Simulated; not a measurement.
# Scatterers in a linear Sb chain, part 2 of 4

Which defect blocks the current most, and in which spin?

DFT RPBE, plane waves, PAW; relaxation of a chain's period (the session's first sound run).

So far. Step 2 (The relaxed wire): The cell's length comes to 2.756 Å with no moment.

## 3. The perfect wire

This step: DFT RPBE, plane waves, PAW; channels and complex bands of a perfect chain.

At the relaxed period the Bloch states of the perfect chain are found at each energy: those that move forward count the open channels, and those that decay describe how a disturbance dies away inside the wire itself. An energy step of 0.035 eV is under the 0.039 eV that the program asks for its thermal average at 300 K.

Input file input.yaml:

```yaml
crystal:
  lattice:
    - [7.5, 0.0, 0.0]
    - [0.0, 7.5, 0.0]
    - [0.0, 0.0, 2.7560061322]
  atoms:
    - { symbol: Sb, position: [0.5, 0.5, 0.0] }
kpoints:
  mp_grid: { grid: [1, 1, 30] }
scf:
  occupations: { method: fermi_dirac, width: 0.05 }
hamiltonian:
  xc: rpbe
output:
  transmission:
    e_range: [-2, 2]
    de: 0.035
    kmesh: [1, 1]
    reduced_basis: true
    leads: [[0, 0]]
```

Launch:

```console
> dft run input.yaml --threads 4 --pin off --max-ram 8192MiB --backend cpu --events-out ev --progress --plain --runs-dir out
```

Numbers of over 12 decimals in the logs are rounded to 6 here.

Log:

```text
[...]
Crystal: 1 atoms, lattice volume = 155.025 Å³
Basis set: ecut = 420 eV, 3089 PW (Γ)
Bands: 12, of which v1, the nominal top of the filled ones, is band 8 counted from 1 (7 counted from 0)
Symmetry: 16 space group operations
[...]
k-points: 16 of 30
[...]
SCF iter   1: F=—  HF=-6492.202119 eV  |F-HF|=—  |Δ(HF+E_count)|=         —  Δρ=2.25e-3  dr2=1.18e-2  ethr=1.77e-3  ⟨swp⟩=6.1  Hψ=1366  notcnv=0
[...]
SCF iter   6: F=-6492.197985 eV  HF=-6492.197985 eV  |F-HF|=1.02e-9  |Δ(HF+E_count)|=   3.54e-8  Δρ=9.59e-7  dr2=9.68e-10  ethr=6.67e-10  ⟨swp⟩=5.6  Hψ=835  notcnv=0
SCF 1 converged in 6 iterations: F = -6492.197985 eV  dr2 = 9.68e-10
[...]
transmission: 4 of 24 steps passed
transmission: 8 of 24 steps passed
[...]
transmission: 24 of 24 steps passed
SCF converged after 6 iterations
Free energy (F): -6492.197985 eV
[...]
Internal energy: -6492.194479 eV  (E = F + TS)
E sigma→0 (E₀):  -6492.196232 eV
Entropy (-TS):   -0.003506 eV (-3.506 meV/atom)
Fermi energy:    -1.942163 eV
[...]
--- Band table (eV; the first three rows and the last of 16) ---
  k-point 0: bands = [... 4 lower, -30.5936, -12.1774, -3.5497, -3.5497, 1.2168, 2.6433, 3.9480, 4.4804]
  k-point 1: bands = [... 4 lower, -30.5954, -12.1551, -3.5262, -3.5262, 1.2381, 2.6649, 3.9691, 4.5025]
  k-point 2: bands = [... 4 lower, -30.6006, -12.0882, -3.4561, -3.4561, 1.3020, 2.7296, 4.0323, 4.5687]
  k-point 15: bands = [... 4 lower, -30.4890, -7.6338, -5.9299, 0.0202, 0.0202, 4.2867, 4.2867, 6.0277]
--- Transmission ---
  basis      : 497 plane waves across, 4 finite elements along
  points     : 1, standing for a mesh of 1 x 1
  filling    : by the input's occupations and mesh, since the crystals that have channels conduct as metals do. If one of these is a semiconductor, that mesh has misplaced its level
  energies   : 115 from -2.000000 to 1.990000 eV about the Fermi level, 0.035000 eV apart; the leads are filled to 0.000000 eV, and channels, transmission and decay are at -0.005000 eV
  crystal 0  : Sb1, at the sites [0, 0], period 2.7560 Å: whole cells are its period
    offset         : up to 0.0000 Å between an atom of the period and one for which it stands
    filled         : 2.2 meV under the level at which it is neutral
    channels       : 3.000000e0 a spin
    conductance    : 4.1323e14 S/m² at 300 K; may be off by some 0.0 % by where its bands' edges are placed, 0.0 % from the distance to neutral
```

Run time: 6.9 s. Hardware: 4 threads of AMD EPYC 9B14 (Zen 4), shared host; peak memory 0.54 GiB; 23 s of CPU time.

In the SCF lines HF is the Harris–Foulkes energy and dr2 the Hartree energy of the density residual, in eV; the loop may stop once dr2 is under the threshold and the program's other checks hold. Hψ counts applications of the Hamiltonian.

Numbers from this step:

| Item | Value |
| --- | --- |
| energy at zero smearing | -6492.1962 eV |
| channels at the energy nearest the Fermi level, one spin | 3 |
| conductance of the lead as this run defines it | 3.000 G₀ |
| band gap | 0 eV |

Table of open channels of the lead, one spin by energy, zero at the Fermi level:

```tsv
energy (eV)	open channels of the lead, one spin
-2.000	1
-1.895	1
-1.790	1
-1.685	1
-1.615	1
-1.510	3
-1.405	3
-1.300	3
-1.195	3
-1.090	3
-0.985	3
-0.915	3
-0.810	3
-0.705	3
-0.600	3
-0.495	3
-0.390	3
-0.285	3
-0.215	3
-0.110	3
-0.005	3
0.100	3
0.205	3
0.310	3
0.415	3
0.485	3
0.590	3
0.695	3
0.800	3
0.905	3
1.010	3
1.115	3
1.185	3
1.290	3
1.395	3
1.500	3
1.605	3
1.710	3
1.815	3
1.885	3
```

The slowest values at each energy, most degenerate partners merged, listed up to 1.5 1/Å. Im kz of the slowest decaying states against energy, zero at the Fermi level:

```tsv
energy (eV)	decay 1 (Å⁻¹)	decay 2 (Å⁻¹)	decay 3 (Å⁻¹)	decay 4 (Å⁻¹)
-2.000	0.309	1.18	1.33	1.45
-1.790	0.211	1.15	1.31	1.43
-1.615	0.0427	1.13	1.29	1.42
-1.405	1.11	1.27	1.40	1.41
-1.195	1.08	1.24	1.38	1.39
-0.985	1.06	1.22	1.37	1.37
-0.810	1.03	1.20	1.35	1.35
-0.600	1.01	1.18	1.33	1.33
-0.390	0.977	1.15	1.31	1.31
-0.215	0.952	1.13	1.29	1.29
-0.005	0.922	1.11	1.27	1.27
0.205	0.891	1.08	1.25	1.25
0.415	0.859	1.06	1.22	1.23
0.590	0.831	1.03	1.21	1.22
0.800	0.796	1.01	1.18	1.19
1.010	0.760	0.978	1.16	1.17
1.185	0.728	0.954	1.14	1.15
1.395	0.688	0.924	1.11	1.13
1.605	0.646	0.893	1.08	1.11
1.815	0.601	0.861	1.06	1.08
```

By hand: the program gives 4.1323 × 10^14 S/m² over the cell's cross-section of 56.25 Å² = 5.625 × 10^-19 m², so one cell conducts 2.324 × 10^-4 S. Divided by G0 = 2e²/h = 7.748 × 10^-5 S this is 3.00 G0, a resistance of 4.30 kΩ.

At the computed energy nearest the Fermi level there are 3 channels a spin, and the thermal average gives 3.00 G₀.

## 4. Relaxing the junction, defect H placed at the side, top site

This step: DFT RPBE, plane waves, PAW; relaxation of a junction in a chain, ends held.

System of this step: linear Sb chain, H placed at the side, top site. The cell holds 13 atoms: 12 Sb and 1 H. Cell: a = 7.500 Å, b = 7.500 Å, c = 33.072 Å, α = 90.0°, β = 90.0°, γ = 90.0°. Regions: held atoms, 7 atoms (7 Sb); free atoms, 6 atoms (5 Sb and 1 H). Vacuum lies along a and b. The structure's axis is c.

6 atoms at the defect are free to relax, while 7 stay where the perfect chain has them, so that the ends still repeat as a lead.

Input file input.yaml:

```yaml
crystal:
  lattice:
    - [7.5, 0.0, 0.0]
    - [0.0, 7.5, 0.0]
    - [0.0, 0.0, 33.072073587]
  atoms:
    - { symbol: Sb, position: [0.5, 0.5, 0.0] }
    - { symbol: Sb, position: [0.5, 0.5, 0.083333333] }
    - { symbol: Sb, position: [0.5, 0.5, 0.166666667] }
    - { symbol: Sb, position: [0.5, 0.5, 0.25] }
    - { symbol: Sb, position: [0.5, 0.5, 0.333333333] }
    - { symbol: Sb, position: [0.5, 0.5, 0.416666667] }
    - { symbol: Sb, position: [0.5, 0.5, 0.5] }
    - { symbol: Sb, position: [0.5, 0.5, 0.583333333] }
    - { symbol: Sb, position: [0.5, 0.5, 0.666666667] }
    - { symbol: Sb, position: [0.5, 0.5, 0.75] }
    - { symbol: Sb, position: [0.5, 0.5, 0.833333333] }
    - { symbol: Sb, position: [0.5, 0.5, 0.916666667] }
    - { symbol: H, position: [0.5, 0.719866667, 0.5] }
kpoints:
  mp_grid: { grid: [1, 1, 2] }
scf:
  occupations: { method: fermi_dirac, width: 0.05 }
hamiltonian:
  xc: rpbe
relax:
  constraints: [{ sites: [0, 1, 2, 3, 9, 10, 11] }]
  f_tol: 0.03
  max_steps: 40
```

Log:

```text
[...]
Crystal: 13 atoms, lattice volume = 1860.304 Å³
Basis set: ecut = 420 eV, 36383 PW (Γ), exchange–correlation on 108×108×450 points (8 copies of the dense FFT grid, shifted against one another)
Bands: 109, of which v1, the nominal top of the filled ones, is band 91 counted from 1 (90 counted from 0)
Symmetry: 4 space group operations
[...]
k-points: 2
[...]
SCF iter   1: F=—  HF=-77922.015235 eV  |F-HF|=—  |Δ(HF+E_count)|=         —  Δρ=2.48e-3  dr2=3.62e-1  ethr=1.77e-3  ⟨swp⟩=6.0  Hψ=812  notcnv=0  defer=1
[...]
SCF iter   6: F=-77921.964642 eV  HF=-77921.964639 eV  |F-HF|=3.10e-6  |Δ(HF+E_count)|=   1.12e-5  Δρ=1.13e-5  dr2=3.92e-6  ethr=1.24e-8  ⟨swp⟩=5.0  Hψ=699  notcnv=0
SCF 1 converged in 6 iterations: F = -77921.964642 eV  dr2 = 3.92e-6
[...]
relax step   1: F+E_penalty+E_count = -77921.96464241 eV  Δ(F+E_penalty+E_count) = +0.000e0 eV  max|allowed force component| = 1.249e0 eV/Å  Δτ_max = 0.0000 Å  (6 SCF iters, dr2 threshold 2.25e-5 eV, accepted)
[...]
SCF iter   5: F=-77922.127817 eV  HF=-77922.127854 eV  |F-HF|=3.70e-5  |Δ(HF+E_count)|=   1.78e-5  Δρ=3.40e-5  dr2=6.07e-5  ethr=5.39e-8  ⟨swp⟩=4.0  Hψ=908  notcnv=0
SCF 2 converged in 5 iterations: F = -77922.127817 eV  dr2 = 6.07e-5
[...]
relax step   2: F+E_penalty+E_count = -77922.12781661 eV  Δ(F+E_penalty+E_count) = -1.632e-1 eV  max|allowed force component| = 5.085e-1 eV/Å  Δτ_max = 0.1783 Å  (5 SCF iters, dr2 threshold 9.76e-5 eV, accepted)
SCF iter   1: F=—  HF=-77922.173766 eV  |F-HF|=—  |Δ(HF+E_count)|=         —  Δρ=1.11e-3  dr2=2.19e-2  ethr=2.27e-4  ⟨swp⟩=5.0  Hψ=422  notcnv=0  defer=13
[...]
SCF iter   6: F=-77922.170152 eV  HF=-77922.170153 eV  |F-HF|=3.87e-7  |Δ(HF+E_count)|=   6.69e-7  Δρ=3.57e-6  dr2=6.44e-7  ethr=8.93e-9  ⟨swp⟩=4.0  Hψ=654  notcnv=0
SCF 3 converged in 6 iterations: F = -77922.170152 eV  dr2 = 6.44e-7
[...]
relax step   3: F+E_penalty+E_count = -77922.17015236 eV  Δ(F+E_penalty+E_count) = -4.234e-2 eV  max|allowed force component| = 1.239e-1 eV/Å  Δτ_max = 0.0740 Å  (6 SCF iters, dr2 threshold 1.62e-5 eV, accepted)
[... from here on, the SCF cycles and remarks between the steps are left out ...]
relax step   4: F+E_penalty+E_count = -77922.18599271 eV  Δ(F+E_penalty+E_count) = -1.584e-2 eV  max|allowed force component| = 5.746e-2 eV/Å  Δτ_max = 0.0877 Å  (6 SCF iters, dr2 threshold 9.59e-7 eV, accepted)
relax step   5: F+E_penalty+E_count = -77922.21526210 eV  Δ(F+E_penalty+E_count) = -2.927e-2 eV  max|allowed force component| = 7.624e-2 eV/Å  Δτ_max = 0.1545 Å  (8 SCF iters, accepted)
relax step   6: F+E_penalty+E_count = -77922.25411670 eV  Δ(F+E_penalty+E_count) = -3.885e-2 eV  max|allowed force component| = 9.537e-2 eV/Å  Δτ_max = 0.1918 Å  (6 SCF iters, dr2 threshold 1.25e-6 eV, accepted)
relax step   7: F+E_penalty+E_count = -77922.28709855 eV  Δ(F+E_penalty+E_count) = -3.298e-2 eV  max|allowed force component| = 1.239e-1 eV/Å  Δτ_max = 0.1968 Å  (6 SCF iters, dr2 threshold 9.10e-6 eV, accepted)
relax step   8: F+E_penalty+E_count = -77922.31178312 eV  Δ(F+E_penalty+E_count) = -2.468e-2 eV  max|allowed force component| = 6.357e-2 eV/Å  Δτ_max = 0.1913 Å  (6 SCF iters, dr2 threshold 1.53e-5 eV, accepted)
relax step   9: F+E_penalty+E_count = -77922.33876561 eV  Δ(F+E_penalty+E_count) = -2.698e-2 eV  max|allowed force component| = 4.543e-2 eV/Å  Δτ_max = 0.1950 Å  (7 SCF iters, dr2 threshold 1.06e-6 eV, accepted)
relax step  10: F+E_penalty+E_count = -77922.35993019 eV  Δ(F+E_penalty+E_count) = -2.116e-2 eV  max|allowed force component| = 3.230e-2 eV/Å  Δτ_max = 0.1956 Å  (8 SCF iters, accepted)
relax step  11: F+E_penalty+E_count = -77922.38061327 eV  Δ(F+E_penalty+E_count) = -2.068e-2 eV  max|allowed force component| = 5.294e-2 eV/Å  Δτ_max = 0.1951 Å  (8 SCF iters, accepted)
relax step  12: F+E_penalty+E_count = -77922.39413989 eV  Δ(F+E_penalty+E_count) = -1.353e-2 eV  max|allowed force component| = 6.713e-2 eV/Å  Δτ_max = 0.1946 Å  (6 SCF iters, dr2 threshold 1.42e-6 eV, accepted)
relax step  13: F+E_penalty+E_count = -77922.40690254 eV  Δ(F+E_penalty+E_count) = -1.276e-2 eV  max|allowed force component| = 9.802e-2 eV/Å  Δτ_max = 0.1938 Å  (6 SCF iters, dr2 threshold 4.51e-6 eV, accepted)
relax step  14: F+E_penalty+E_count = -77922.41343235 eV  Δ(F+E_penalty+E_count) = -6.530e-3 eV  max|allowed force component| = 8.118e-2 eV/Å  Δτ_max = 0.1943 Å  (6 SCF iters, dr2 threshold 9.61e-6 eV, accepted)
relax step  15: F+E_penalty+E_count = -77922.41546267 eV  Δ(F+E_penalty+E_count) = -2.030e-3 eV  max|allowed force component| = 4.041e-2 eV/Å  Δτ_max = 0.1942 Å  (6 SCF iters, dr2 threshold 4.52e-6 eV, accepted)
relax step  16: F+E_penalty+E_count = -77922.41580330 eV  Δ(F+E_penalty+E_count) = -3.406e-4 eV  max|allowed force component| = 3.881e-2 eV/Å  Δτ_max = 0.0333 Å  (6 SCF iters, accepted)
SCF iter   1: F=—  HF=-77922.416428 eV  |F-HF|=—  |Δ(HF+E_count)|=         —  Δρ=1.70e-4  dr2=4.19e-4  ethr=2.55e-6  ⟨swp⟩=3.0  Hψ=498  notcnv=0  defer=11
[...]
SCF iter   5: F=-77922.415933 eV  HF=-77922.415933 eV  |F-HF|=2.39e-9  |Δ(HF+E_count)|=   8.79e-8  Δρ=1.30e-6  dr2=5.05e-8  ethr=5.52e-11  ⟨swp⟩=5.0  Hψ=731  notcnv=0
SCF 17 converged in 5 iterations: F = -77922.415933 eV  dr2 = 5.05e-8
relax step  17: F+E_penalty+E_count = -77922.41593329 eV  Δ(F+E_penalty+E_count) = -1.300e-4 eV  max|allowed force component| = 4.498e-4 eV/Å  Δτ_max = 0.0121 Å  (5 SCF iters, accepted)
SCF converged after 5 iterations
Free energy (F): -77922.415933 eV
[...]
Internal energy: -77922.346677 eV  (E = F + TS)
E sigma→0 (E₀):  -77922.381305 eV
Entropy (-TS):   -0.069256 eV (-5.327 meV/atom)
Fermi energy:    -1.835883 eV
[...]
--- Forces (eV/Å), atoms counted from 1 ---
  atom   1  Sb     0.00000000     0.21946849     0.00000000
  atom   2  Sb     0.00000000    -0.17623394    -0.38811771
  atom   3  Sb     0.00000000     0.11480922     0.92606731
  atom   4  Sb     0.00000000    -0.04868641    -0.40391029
  atom   5  Sb     0.00000000     0.00020749     0.00036580
  atom   6  Sb     0.00000000     0.00044979    -0.00043839
  atom   7  Sb     0.00000000    -0.00018292     0.00000000
  atom   8  Sb     0.00000000     0.00044979     0.00043839
  atom   9  Sb     0.00000000     0.00020749    -0.00036580
  atom  10  Sb     0.00000000    -0.04868641     0.40391029
  atom  11  Sb     0.00000000     0.11480922    -0.92606731
  atom  12  Sb    -0.00000000    -0.17623394     0.38811771
  atom  13  H      0.00000000    -0.00036390     0.00000000
  max |Σ_I F_I| component: 1.40e-5 eV/Å
--- Relaxed structure (17 steps of the walk, 17 accepted, 0 SCFs on fresh bases) ---
  F+E_penalty+E_count = -77922.41593329 eV   max|allowed force component| = 4.498e-4 eV/Å
  atoms:
    - { symbol: Sb, position: [0.5, 0.5, 0.0] }
    - { symbol: Sb, position: [0.5, 0.5, 0.083333] }
    - { symbol: Sb, position: [0.5, 0.5, 0.166666667] }
    - { symbol: Sb, position: [0.5, 0.5, 0.250000] }
    - { symbol: Sb, position: [0.5, 0.688579, 0.330187] }
    - { symbol: Sb, position: [0.5, 0.703369, 0.409609] }
    - { symbol: Sb, position: [0.5, 0.634955, 0.500000] }
    - { symbol: Sb, position: [0.5, 0.703369, 0.590391] }
    - { symbol: Sb, position: [0.5, 0.688579, 0.669813] }
    - { symbol: Sb, position: [0.5, 0.5, 0.750000] }
    - { symbol: Sb, position: [0.5, 0.5, 0.833333] }
    - { symbol: Sb, position: [0.5, 0.5, 0.916667] }
    - { symbol: H, position: [0.5, 0.865885, 0.500000] }
```

Elapsed: 64 s, on 4 threads; peak memory 2.4 GiB.

Step by step:

```tsv
step	energy less that of the first step (eV)	largest force component (eV/Å)
1	0.0000	1.2493
2	-0.1632	0.5085
3	-0.2055	0.1239
4	-0.2214	0.0575
5	-0.2506	0.0762
6	-0.2895	0.0954
7	-0.3225	0.1239
8	-0.3471	0.0636
9	-0.3741	0.0454
10	-0.3953	0.0323
11	-0.4160	0.0529
12	-0.4295	0.0671
13	-0.4423	0.0980
14	-0.4488	0.0812
15	-0.4508	0.0404
16	-0.4512	0.0388
17	-0.4513	0.0004
```

Forces are held to the 4 operations that the run works with; a distortion that breaks them can't arise in this run.

The atoms that moved most (Å):

```tsv
atom	dx	dy	dz	length
Sb6	0.000	1.525	-0.233	1.543
Sb8	0.000	1.525	0.233	1.543
Sb5	0.000	1.414	-0.104	1.418
Sb9	0.000	1.414	0.104	1.418
H13	0.000	1.095	0.000	1.095
Sb7	0.000	1.012	0.000	1.012
```

This step gave:

| Item | Value |
| --- | --- |
| energy at zero smearing | -77922.3813 eV |

The largest force component on a free atom ends at 0.000 eV/Å, under the limit of 0.03. H ends nearest to Sb at 1.73 Å. 5 atoms of the wire itself, hydrogen apart, moved by over 0.45 Å, up to 1.54 Å.

(Part 2 of 4 ends here.)

[Logs are printed without paths, hosts, clocks, repeated set-up lines and the standing remarks that a program may print on its own settings, such as how far it seeks lower states.]

[Hosts, paths, dates, database ids (printed as entryN), source tags and the programs' standing remarks are cut or masked in the printed files.]
